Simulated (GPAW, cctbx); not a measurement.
# Li2O: deformation density and structure factors from DFT

Aim: compute the bonding part of the density of Li2O, find which reflections carry it, and see how it biases an ordinary refinement.

The structure was built from the fluorite structure type, with a starting volume within about 10 % of a database entry's, and then relaxed; it need not be the stable form. All numbers below are calculated.

**1. Find the equilibrium geometry**

The density hangs on the geometry, so cell and atoms are relaxed first, with the symmetry held. The cutoff is set higher than for the density because stress converges slowly with plane waves.

Settings: GPAW 26.7.0, PBE, 900 eV, 5×5×5 k-points, Fermi–Dirac width 0.05 eV, BFGS to 0.03 eV/Å.

```text
cell
1.0
     0.000000000    2.371907260    2.371907260
     2.371907260    0.000000000    2.371907260
     2.371907260    2.371907260    0.000000000
O Li
1 2
Direct
0.000000000 0.000000000 0.000000000
0.250000000 0.250000000 0.250000000
0.750000000 0.750000000 0.750000000
```

```console
$ OMP_NUM_THREADS=1 gpaw python run.py > gpaw.log
```

```text
BFGS:    0      -14.428344        0.174558
BFGS:    1      -14.429610        0.164875
BFGS:    2      -14.439604        0.009614
cell  3.3045 3.3045 3.3045  60.00 60.00 60.00
volume 25.515 A^3, largest force 0.000 eV/A, largest stress 0.18 GPa
```

After 2 steps the volume has changed by -4.4 % and the energy by -0.011 eV; the largest stress left is 0.18 GPa. It took 32 s on 1 core of Intel(R) Xeon(R) Processor @ 2.80GHz (Skylake/Cascade Lake) (shared host), peak memory 0.17 GiB.

Relaxed structure: Fm-3m (no. 225), a = 4.6733 Å, b = 4.6733 Å, c = 4.6733 Å, α = 90.00°, β = 90.00°, γ = 90.00°.

```
atom  mult.    x    y    z
  O1      4    0    0    0
 Li1      8  1/4  3/4  3/4
```

**2. Density and charge transfer**

X-rays see the whole electron density, so the PAW density is rebuilt with its core regions. Subtracting spherical free atoms from the same code cancels the cores and leaves the deformation density Δρ, the part due to bonding.

Settings: PBE, 550 eV, 7×7×7 k-points, Fermi–Dirac width 0.05 eV; primitive cell of 3 atoms.

```console
$ OMP_NUM_THREADS=1 gpaw python run.py > gpaw.log
```

```text
|iter:   1|       0s |  -15.032637 | -0.30 |       |
|iter:   2|       0s |  -14.818260 | -2.37 | -0.75 |
|iter:   3|       2s |  -14.244684 | -1.53 | -0.80 |
...
|iter:   6|       4s |  -14.245420 | -5.38 | -2.58 |
|iter:   7|       5s |  -14.245458c| -5.71 | -2.92 |
|iter:   8|       6s |  -14.245458c| -7.94c| -4.26c|
```

```text
grid (36, 36, 36)  electrons 14.000  moved by bonding 0.539 e
deformation density beyond 0.5 A of the nuclei: max 0.162, min -0.059 e/A^3
atom        x       y       z   Voronoi charge  moment
O 1    0.0000  0.0000  0.0000     -0.492       0.00
Li2    0.2500  0.2500  0.2500      0.246       0.00
Li3    0.7500  0.7500  0.7500      0.246       0.00
mean inner potential of superposed free atoms 16.571 V
total magnetic moment 0.000 muB
```

Deformation density in a plane through the shortest contact of the O atom at the origin, in 0.01 e/Å³ (clipped at ±99); x from -1.6 to 3.6 Å, y from 2.4 down to -2.4 Å:

```text
  1  -3  -4  -3  -3  -4  -4  -5  -5  -5  -5  -3  -2  -2  -2  -3
  4  -2   .   .  -3  -4  -5  -5  -6  -6  -5  -5  -4  -3   .   .
  3  -2   .   .  -3  -4  -4  -5  -6  -6  -5  -5  -4  -3   .   .
  0  -3  -2   0   1   1  -1  -3  -5  -5  -5  -4  -3  -3  -4  -4
 -3  -2   1   7  11  10   7   1  -3  -4  -4  -4  -3  -3  -4  -5
 -3   0   7  14  10   .  14   8   0  -3   .  -3  -3  -4  -5  -5
 -2   1   9  15   .   .  12  10   2  -2   .   .  -4  -5  -5  -6
 -3  -1   7  12   9   .  15   8   0  -3   .  -2  -3  -3  -4  -5
 -4  -3   0   6  10  11   8   2  -2  -3  -1   2   3   2  -1  -3
 -5  -5  -4  -2   1   1   0  -2  -3  -1   4  10  13  11   8   1
 -6  -6  -5  -5  -4  -3   .   .  -2   1   9  15   .   .  13   7
 -6  -6  -6  -5  -4  -4   .   .  -2   2  11  11   .   .  15   9
 -5  -5  -5  -5  -4  -3  -3  -4  -3   0   7  12  12  14  12   5
```

Atoms in or within 0.15 Å of the plane: O (2.7, -1.9), O (0.0, 0.0), Li (2.0, 0.0), Li (-0.7, 1.9), Li (0.7, -1.9), Li (3.4, 1.9) Å. Dots mark points within about 0.45 Å of a nucleus; large values next to them are atomic features.

O gains most (-0.49 e) and Li loses most (+0.25 e), as electronegativity suggests. Such charges fall far short of formal ones, since overlapping free atoms already put density on their neighbours. Along the shortest contact from the O atom at the map's origin, O–Li at 2.02 Å, Δρ is +0.06 e/Å³ at the midpoint and highest, +0.15, 0.59 Å from O (points within 0.5 Å of a nucleus left out): little piles up between the atoms, as in an ionic contact (the run has a band gap). At the midpoints of other shortest contacts it is -0.03 (Li–Li, 2.34 Å) and -0.03 (O–O, 3.30 Å) e/Å³. Point values carry grid noise of about 0.01 e/Å³. The run needed 8 iterations, 17 s.

**3. Structure factors**

The Fourier components of Δρ, added to those of the free atoms, give the static X-ray structure factors; the Mott–Bethe relation turns them into the Fourier components V of the potential that fast electrons feel.

```text
static structure factors of the conventional cell: F in electrons, V (Mott-Bethe) in volts
   h  k  l      d  |F| table  |F| free   |F| DFT   change   |V| free  |V| DFT  change %
   1  1  1  2.6981    23.491    23.334    25.018    1.684     2.833    2.283    -19.4
   0  2  0  2.3366     7.888     7.797     8.687    0.890     0.050    0.169    239.4
   0  2  2  1.6523    28.267    28.153    28.239    0.085     3.414    3.403     -0.3
   1  3  1  1.4091    13.748    13.752    13.610   -0.142     1.627    1.640      0.8
   2  2  2  1.3491     2.367     2.468     2.327   -0.141     0.452    0.464      2.5
   0  4  0  1.1683    20.751    20.698    20.555   -0.143     2.164    2.173      0.4
   1  3  3  1.0721    10.099    10.149    10.071   -0.078     1.128    1.132      0.4
   0  4  2  1.0450     1.154     1.299     1.200   -0.099     0.329    0.333      1.5
   2  4  2  0.9539    16.729    16.694    16.657   -0.037     1.606    1.608      0.1
```

The largest X-ray change is +1.68 e on 111, 7.2 % of |F|. For electrons V goes as (Z − F)/g², so a change of F counts against Z − F, which is small at low angle and wherever the atoms' terms cancel: |V| of 111 moves by -19.4 % (2.83 to 2.28 V) against +7.2 % in |F|. The last three rows change by 0.10 e or less, against 1.68 e at the top: the effect is concentrated at low angle. The tabulated Hartree–Fock atoms differ from the free DFT atoms by up to 0.16 e, so the choice of reference atom matters too.

**4. The functional ladder**

The same geometry is run with other functionals, to see whether the bonding signal is larger than the spread between approximations. Free atoms are LDA for LDA and PBE otherwise, meta-GGAs and hybrids keep PBE cores; hybrids take a coarser mesh, so PBE is repeated on it.

```
        run  ΔF 111 (e)  ΔF 020 (e)  ΔF 040 (e)  q(O) (e)  moved (e)    time
        PBE      +1.684      +0.890      -0.143    -0.492      0.539    17 s
        LDA      +1.605      +0.813      -0.135    -0.464      0.512    15 s
     r2SCAN      +1.781      +0.964      -0.176    -0.527      0.576    29 s
HSE06 4×4×4      +1.793      +0.955      -0.179    -0.529      0.578  14 min
  PBE 4×4×4      +1.686      +0.891      -0.143    -0.493      0.540   8.3 s
```

At the base's settings ΔF(111) spans +1.605 to +1.781 e, a spread of 10 % of the PBE value; over the three listed reflections the spread is at most 29 %, so the sign holds and the size hangs on the functional. Like for like on the coarse mesh, ΔF(111) goes from +1.686 e (PBE) to +1.793 e (HSE06), at 101 times the time; the mesh alone moves PBE by +0.002 e. The hybrid runs use crystal symmetry and a single coarse mesh, with no separate check of either. Times are from shared hosts.

**5. Refining ordinary atoms against data with bonding**

Routine crystallography fits spherical atoms. To see the bias, intensities are simulated from tabulated atoms plus the DFT change ΔF, so that bonding alone can misfit (868 reflections of the full sphere, merged to the counts below, to 0.5 Å, 1 % proportional noise plus counting noise, assumed isotropic U as listed, Δρ smeared by the mean U) and refined with cctbx over different ranges.

```
                    range  data      R1   GooF  U O1 (true 0.0134)  U Li1 (true 0.0159)  largest shift (Å)  Δρ max, min (e/Å³)
                 all data    38  0.0187   7.91              0.0136               0.0161             0.0000         0.13, -0.09
 low resolution, d > 0.84    11  0.0262  13.40              0.0158               0.0181             0.0000         0.08, -0.07
     high order, d < 0.75    23  0.0033   1.04              0.0133               0.0159             0.0000         0.01, -0.01
occupancies free, d > 0.7    18  0.0211  10.50              0.0143               0.0153             0.0000         0.09, -0.07
```

With all data GooF is 7.91, so the misfit of spherical atoms stands above the noise; the top residual peak lies 0.70 Å from O and 1.32 Å from Li. No U is off by more than 3 s.u. at low resolution. Symmetry fixes every coordinate, so the shifts are zero by construction. With O1 held at 1 and the scale free, the other occupancies refine to Li1 0.965(0.018), within three s.u. of full.

**6. Answer**

Bonding moves 0.54 e in the primitive cell of Li2O and changes the structure factors of the conventional cell in the table above by at most 1.68 e (111, 7.2 %), and among reflections above 2 % of the strongest by up to 11.4 % (020). The shortest bond, O–Li, has Δρ = +0.06 e/Å³ at its midpoint, which with the charge transfer marks a mainly ionic contact. At the base's settings ΔF(111) spans +1.605 to +1.781 e, a spread of 10 % of the PBE value; over the three listed reflections the spread is at most 29 %, so the sign holds and the size hangs on the functional. With all data GooF is 7.91, so the misfit of spherical atoms stands above the noise. Limits: static density, frozen cores, no spin–orbit coupling.

[Outputs are excerpts: Python notices, other lines and further rows are left out; steps that failed or that the build refused (PBEsol, TPSS) are not shown.]

[Logs are printed without paths, hosts, clocks, repeated set-up lines and the standing remarks that a program may print on its own settings, such as how far it seeks lower states.]
